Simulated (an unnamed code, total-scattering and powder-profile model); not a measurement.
# One structure, several PDFs: Be5Ga3

Space group Cmmm (no. 65), a = 7.1344 Å, b = 7.2853 Å, c = 3.6125 Å.

```
site  atom       x       y    z
  4j    Ga     1/2  0.2716  1/2
  2b    Ga     1/2       0    0
  4h    Be  0.7548       0  1/2
  4e    Be     1/4     3/4    0
  2a    Be       0       0    0
```

A made-up structure: cell and coordinates come from a PBE relaxation of a made-up starting structure.

Simulated PDF in the usual small-box form: Gaussian pair peaks weighted by bi bj/⟨b⟩² (atomic numbers for X-rays), the baseline −4πρ₀r, resolution damping and a Fourier cut at Qmax. Base settings: neutron weights, Uiso Ga 0.0093, Be 0.0154 Å², Qmax 40 Å⁻¹, Qdamp 0.02 Å⁻¹, Qbroad 0 Å⁻¹, δ₂ 1 Å², r up to 10.0 Å.

Maxima of clear prominence from the shortest distance on (24 at most), r in Å (G in Å⁻²): 2.55 (8.5), 3.60 (0.0), 4.41 (7.7), 5.09 (0.1), 5.69 (3.5), 6.74 (9.0), 7.66 (2.7), 9.17 (8.3), 9.88 (0.3).

Change: the Be site 3 moved by 0.1309 Å.

Maxima: 2.55 (7.2), 3.60 (-0.3), 4.41 (6.6), 5.10 (-0.2), 5.70 (3.1), 6.75 (8.2), 7.67 (2.1), 9.17 (7.5), 9.90 (-0.3). Against the base, the maximum nearest 2.55 Å goes from 8.5 to 7.2 Å⁻² (shells may merge or split there), the r.m.s. of G beyond 7.0 Å goes from 3.19 to 2.92 and the largest change of G is -1.3 Å⁻², at 2.5 Å. Distances to the moved atoms change, so their peaks shift or split.

Measured cost: 19 s on 4 threads of Intel Xeon at 2.60GHz (Ice Lake), shared host (unnamed code, cell relaxation, PBE, Be5Ga3, 8 atoms, k-mesh 6×6×7, cutoff 420 eV).

[Logs are printed without paths, hosts, clocks, repeated set-up lines and the standing remarks that a program may print on its own settings, such as how far it seeks lower states.]

[A formula made up here can match a known compound.]
